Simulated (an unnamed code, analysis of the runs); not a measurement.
# Scatterers in a linear C chain, part 6 of 6

Which defect blocks the current most, and in which spin?

unnamed code; DFT PBE, plane waves, PAW; relaxation of a chain's period (the session's first sound run).

So far, conductance of the junction (G₀): step 5 (transmission, 16 atoms, spin collinear) 1.29; step 8 (transmission, 17 atoms, spin none) 1.57; step 11 (transmission, 16 atoms, spin collinear (run 2)) 0.112. Also absolute moment (μB): step 4 (relaxing the junction, 16 atoms, spin collinear, defect one C replaced by Mo) 4.51; step 5 4.74; step 10 (relaxation of the scattering region, 16 atoms, spin collinear, defect two C …) 5.08; step 11 5.00.

### Step 12. Conductance and thermopower from T(E), 16 atoms (run 2)

This step: Landauer integrals over the computed T(E), interpolated linearly between its energies (analysis of the runs above).

Numbers from this step:

```yaml
conductance_at_300_k_interpolated_from_t_e: 0.1123 G₀
thermopower_at_300_k: -2.63e-4 μV/K
lorenz_number_over_l0: 1.016
spin_polarisation_of_the_transmission: -2.382 %
```

T(E) held rigid; rough near sharp steps of T(E). Table of conductance at 300 K by shift of the leads' level:

```
shift of the leads' level (eV)  conductance at 300 K (G₀)
                         -1.65                     0.0146
                         -1.55                     0.0237
                         -1.40                     0.0531
                         -1.30                     0.0978
                         -1.20                      0.195
                         -1.10                      0.424
                         -0.95                       1.29
                         -0.85                       1.55
                         -0.75                      0.868
                         -0.65                      0.456
                         -0.50                      0.236
                         -0.40                      0.176
                         -0.30                      0.143
                         -0.15                      0.119
                         -0.05                      0.113
                          0.05                      0.113
                          0.15                      0.118
                          0.30                      0.136
                          0.40                      0.156
                          0.50                      0.184
                          0.65                      0.243
                          0.75                      0.297
                          0.85                      0.363
                          0.95                      0.444
                          1.10                      0.597
                          1.20                      0.726
                          1.30                      0.880
                          1.40                       1.06
                          1.55                       1.35
                          1.65                       1.52
```

T(E) held rigid; rough near sharp steps of T(E). Table of thermopower at 300 K by shift of the leads' level:

shift of the leads' level (eV), thermopower at 300 K (μV/K) and a bar from the least value:
```
    -1.65      -34.4 #######
    -1.55      -37.5 ######
    -1.45      -41.2 #####
    -1.40      -43.4 #####
    -1.30      -48.9 ###
    -1.20      -55.8 #
    -1.10      -60.2 
    -1.05      -58.3 #
    -0.95      -37.2 ######
    -0.85       17.6 #####################
    -0.75       50.8 ##############################
    -0.65       42.3 ############################
    -0.60       35.8 ##########################
    -0.50       25.6 #######################
    -0.40       18.4 #####################
    -0.30       12.7 ####################
    -0.20        7.9 ##################
    -0.15        5.8 ##################
    -0.05        1.8 #################
     0.05       -1.7 ################
     0.15       -4.9 ###############
     0.20       -6.3 ###############
     0.30       -8.9 ##############
     0.40      -11.1 #############
     0.50      -12.7 #############
     0.60      -13.9 #############
     0.65      -14.3 ############
     0.75      -14.8 ############
     0.85      -14.8 ############
     0.95      -14.7 ############
     1.05      -14.5 ############
     1.10      -14.4 ############
     1.20      -14.2 ############
     1.30      -14.0 ############
     1.40      -13.2 #############
     1.45      -12.4 #############
     1.55      -10.0 ##############
     1.65       -7.1 ##############
```

The two levels move by half the bias each and T(E) is held rigid. Table of current from the zero-bias T(E) by bias:

```
bias (V)  current from the zero-bias T(E) (μA)
   0.000                                     0
   0.100                                 0.872
   0.200                                  1.75
   0.300                                  2.66
   0.400                                  3.60
   0.500                                  4.58
   0.600                                  5.63
   0.700                                  6.75
   0.800                                  7.98
   0.900                                  9.34
   1.000                                  10.9
   1.100                                  12.6
   1.200                                  14.6
   1.300                                  17.1
   1.400                                  20.1
   1.500                                  24.1
   1.600                                  29.3
   1.700                                  36.1
   1.800                                  43.8
   1.900                                  51.0
   2.000                                  57.1
```

The thermopower is -2.6e-4 μV/K. The Lorenz ratio is 1.02, where the Wiedemann-Franz law gives 1. Moving the level by up to 0.1 eV either way gives -3.4 to 3.7 μV/K.

### Step 13. A repeat with changed settings

This step: DFT PBE, plane waves, PAW; transmission of a junction in a chain; changed: hamiltonian.pseudopotentials = {"kind": "nc"}, basis.xc_grid = 4 (unnamed code).

System of this step: linear C chain, one C replaced by Mo. The cell holds 16 atoms: 15 C and 1 Mo. Cell: a = 7.500 Å, b = 7.500 Å, c = 21.924 Å, α = 90.0°, β = 90.0°, γ = 90.0°. Regions: held atoms, 7 atoms (7 C); free atoms, 9 atoms (8 C and 1 Mo). Vacuum lies along a and b. The structure's axis is c.

The atoms of the transmission run (one C replaced by Mo) are kept and the input is varied, to see whether the result depends on it. The ELF is not written this time.

File input.yaml:

```yaml
crystal:
  lattice:
    - [7.5, 0.0, 0.0]
    - [0.0, 7.5, 0.0]
    - [0.0, 0.0, 21.9242488094]
  atoms:
    - { symbol: C, position: [0.5, 0.5, 0.0] }
    - { symbol: C, position: [0.5, 0.5, 0.058497582] }
    - { symbol: C, position: [0.5, 0.5, 0.116995165] }
    - { symbol: C, position: [0.5, 0.5, 0.175492747] }
    - { symbol: C, position: [0.5, 0.5, 0.2338931385] }
    - { symbol: C, position: [0.5, 0.5, 0.291540357] }
    - { symbol: C, position: [0.5, 0.5, 0.3504413189] }
    - { symbol: C, position: [0.5, 0.5, 0.4084349271] }
    - { symbol: Mo, position: [0.5, 0.5, 0.5], spin: 1.62 }
    - { symbol: C, position: [0.5, 0.5, 0.5915650729] }
    - { symbol: C, position: [0.5, 0.5, 0.6495586811] }
    - { symbol: C, position: [0.5, 0.5, 0.708459643] }
    - { symbol: C, position: [0.5, 0.5, 0.7661068615] }
    - { symbol: C, position: [0.5, 0.5, 0.824507253] }
    - { symbol: C, position: [0.5, 0.5, 0.883004835] }
    - { symbol: C, position: [0.5, 0.5, 0.941502418] }
magnetization:
  spin_polarized: true
kpoints:
  mp_grid: { grid: [1, 1, 6] }
scf:
  occupations: { method: fermi_dirac, width: 0.05 }
hamiltonian:
  xc: pbe
  pseudopotentials: { kind: nc }
output:
  transmission:
    e_range: [-2, 2]
    de: 0.035
    kmesh: [1, 1]
    reduced_basis: true
    leads: [[15, 0]]
  dos: { projected: true, e_range: [-4, 3] }
  write_potential: true
  write_density: true
  volumetric_format: npy
basis:
  xc_grid: 4
```

Launch:

```console
$ dft run input.yaml --threads 4 --pin off --max-ram 8192MiB --backend cpu --events-out ev --progress --plain --runs-dir out
```

Numbers of over 12 decimals in the logs are rounded to 6 here.

Output:

```text
Engine: dft, x86_64-unknown-linux-gnu
Pseudopotentials: kind: nc
Pseudopotential: C, nc, valence charge 4, recommended cutoff 1115.666836 eV (normal), C.nc.paw
Pseudopotential: Mo, nc, valence charge 14, recommended cutoff 1088.45545 eV (normal), Mo.nc.paw
Functional definition: PBE
  parameter kappa = 0.804
  parameter beta = 0.066725
  exchange = pbe_x(kappa = kappa, mu = beta*pi^2/3)
  correlation = pbe_c(beta = beta)
Error: memory limit exceeded: the `transmission` phase of `transmission` needs 9.84 GiB against the run's memory maximum of 8.00 GiB; largest carriers: transmission 4.81 GiB, source scf tables 3.97 GiB, source scf state 0.70 GiB, unmodelled-tail allowance 0.36 GiB; this run sums exchange and correlation above basis.xc_grid: 1 (its plan line states the level, which a resume's fixed deck keeps): xc box scratch, where t [...]
with nothing else changed it takes a maximum of at least 9.84 GiB, with nothing to spare, and 10.83 GiB leaves up to a tenth: --max-ram 10.83GiB where that set the maximum, else more of the term that did, and with no share typed, where 10.83 GiB is over 0.88 of the host's memory or its container's limit, a share of 0.88 or more that holds the maximum too (--max-ram-frac F), where one does; The budget is ten elevenths [...]
`transmission` follows the SCF: where the deck gives it k-points, a mesh or a band count of its own, those are what to reduce (not on a resume, whose deck is fixed)
```

It took 1.3 s on 4 threads of Intel Xeon Platinum 8488C (Sapphire Rapids), shared host; peak memory 0.43 GiB.

The input was rejected at the start.

The program's message: “Error: memory limit exceeded: the `transmission` phase of `transmission` needs 9.84 GiB against the run's memory maximum of 8.00 GiB; largest carriers: transmission 4.81 GiB, source scf tables 3.97 Gi …”

### Step 14. Outcome

* conductance of the perfect wire: 2.00 G₀
* conductance, one C replaced by Mo: 1.29 G₀
* thermopower, one C replaced by Mo: 0.453 μV/K
* spin polarisation of T at the Fermi level, one C replaced by Mo: 45.2 %
* conductance, S set into the chain: 1.57 G₀
* thermopower, S set into the chain: 1.27 μV/K
* conductance, two C replaced by Hf, 2 periods apart: 0.112 G₀
* thermopower, two C replaced by Hf, 2 periods apart: -2.6e-4 μV/K

In words: The lowest conductance comes with two C replaced by Hf, 2 periods apart (0.112 G₀) and the highest with S set into the chain (1.57 G₀). With one C replaced by Mo, 65 % of the conductance of that run's own lead (2.00 G₀) is left. With S set into the chain, 79 % of the conductance of that run's own lead (2.00 G₀) is left. With two C replaced by Hf, 2 periods apart, 6 % of the conductance of that run's own lead (2.00 G₀) is left, so it blocks most of the current. Transport is coherent and elastic here: the atoms are frozen, so scattering by vibrations plays no part. The free region is short: held atoms still bear up to 2.0 eV/Å after a relaxation, and in that cell it isn't centred on the defect. Spin-orbit coupling is left out, which matters for the bands of heavy atoms. No search over magnetic orders was made; another may lie lower. In 2 runs the program finds the step of the lead's Hamiltonian too large, so longer leads may change the transmission. One term of the program's error estimate for a conductance, of a junction or of the perfect wire, reaches 22 % in this session. The lead's cell of one atom keeps the chain straight and evenly spaced; a zigzag or dimerised form may lie lower.

[Logs are printed without paths, hosts, clocks, repeated set-up lines and the standing remarks that a program may print on its own settings, such as how far it seeks lower states.]

[Hosts, paths, dates, database ids (printed as entryN), source tags and the programs' standing remarks are cut or masked in the printed files.]
